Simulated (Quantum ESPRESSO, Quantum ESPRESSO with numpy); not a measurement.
Entries from a set of simulations; values are calculated unless marked as measured.

```
! title: Carriers in GaAs (3C polytype, cell built by hand)
! method: DFT PBEsol, scalar-relativistic, plane waves, GBRV ultrasoft pseudopotentials
! program: Quantum ESPRESSO 7.5 and Quantum ESPRESSO with numpy post-processing
! settings of one run: cutoff 45 Ry, 10×10×10 k-mesh, fixed occupations, SCF threshold 1.00e-11 Ry
! cost: 8 runs, 1.8 min in all on 4 MPI ranks of Arm Neoverse V2, shared host (the runs of this entry)
! notes: The valence top is 3-fold degenerate, so holes have several branches whose masses depend on direction. Spin–orbit coupling, left out here, would split a branch off, which lowers the hole density of states and the p-type Seebeck coefficient. Semilocal functionals usually give gaps that are too small, and light masses that are too light along with them. Spin–orbit coupling is left out, which can shift and split bands of the heavier elements. The cell was built by hand with ideal stacking and relaxed free-standing, without a substrate.
! gap: 0.442 eV, direct
! valence-band maximum: Γ
! conduction-band minimum: Γ
! electron masses (mₑ): 0.0261, 0.0261, 0.0261
! hole masses along [100], from the top branch down (mₑ): 0.34, 0.34, 0.026
! hole masses along [111], from the top branch down (mₑ): 0.8, 0.8, 0.024
! Seebeck coefficient at 300 K, p-type 1e19 cm⁻³ (x, y, z): 342, 342, 342 µV/K
CELL_PARAMETERS angstrom
0.00000 2.82800 2.82800
2.82800 0.00000 2.82800
2.82800 2.82800 0.00000
ATOMIC_POSITIONS crystal
Ga 0.00000 0.00000 0.00000
As 0.75000 0.75000 0.75000
```

[Launcher and loader lines and one remark on files are left out of these logs.]

[Logs are printed without paths, hosts, clocks, repeated set-up lines and the standing remarks that a program may print on its own settings, such as how far it seeks lower states.]

[Hosts, paths, dates, database ids (printed as entryN), source tags and the programs' standing remarks are cut or masked in the printed files.]
